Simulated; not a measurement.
Computed results, one entry a study.

```
! title: Current across vacuum gaps: Cr(110) / 4.75 Å vacuum / Cr(110) and others
! method: plane-wave DFT, LDA, PAW files; density and current solved under bias between two reservoirs (Landauer), atoms on ideal sites; PAW set soft_1
! program: unnamed code
! settings of one run: cutoff 420 eV, 8×8×1 k-mesh, Fermi-Dirac occupations, smearing width 0.1 eV, left face Cr(110), right face Cr(110), gap 4.75 A, plane to plane, PAW set soft 1
! cost: 3 runs, 51 min in all on 4 threads of Arm Neoverse V1, shared host (the runs of this entry)
! notes: This run has no spin polarisation, although Cr can carry a moment. The program’s warnings: xc potential rough in thin density. That is far under a work function; overlap of the surface potentials can’t be assumed to explain it, and resonant states of the two faces may carry the current. The runs have no spin polarisation, although Cr can order magnetically, which would change the channels.
! I/V at 0.6 V, gap 3.25 Å: 0.1669 G0 per cell
! I/V at 0.6 V, gap 4.75 Å: 0.08578 G0 per cell
! I/V at 0.6 V, gap 6.5 Å: 0.01283 G0 per cell
! decay constant β over all gaps: 0.797 Å⁻¹
! decay constant β between the two widest gaps: 1.09 Å⁻¹
! apparent barrier ħ²β²/8m from the widest gaps: 1.12 eV
CELL_PARAMETERS angstrom
1.44195 -2.03923 0.00000
1.44195 2.03923 0.00000
0.00000 0.00000 63.61296
ATOMIC_POSITIONS crystal
Cr 0.00000 0.00000 0.11004
Cr 0.50000 0.50000 0.14210
Cr 0.00000 0.00000 0.17415
Cr 0.50000 0.50000 0.20621
Cr 0.00000 0.00000 0.23827
Cr 0.50000 0.50000 0.27032
Cr 0.00000 0.00000 0.30238
Cr 0.50000 0.50000 0.33444
Cr 0.00000 0.00000 0.36649
Cr 0.50000 0.50000 0.39855
Cr 0.00000 0.00000 0.43061
Cr 0.50000 0.50000 0.46266
Cr 0.50000 0.50000 0.53734
Cr 0.00000 0.00000 0.56939
Cr 0.50000 0.50000 0.60145
Cr 0.00000 0.00000 0.63351
Cr 0.50000 0.50000 0.66556
Cr 0.00000 0.00000 0.69762
Cr 0.50000 0.50000 0.72968
Cr 0.00000 0.00000 0.76173
Cr 0.50000 0.50000 0.79379
Cr 0.00000 0.00000 0.82585
Cr 0.50000 0.50000 0.85790
Cr 0.00000 0.00000 0.88996
```

[Logs are printed without paths, hosts, clocks, repeated set-up lines and the standing remarks that a program may print on its own settings, such as how far it seeks lower states.]

[Hosts, paths, dates, database ids (printed as entryN), source tags and the programs' standing remarks are cut or masked in the printed files.]
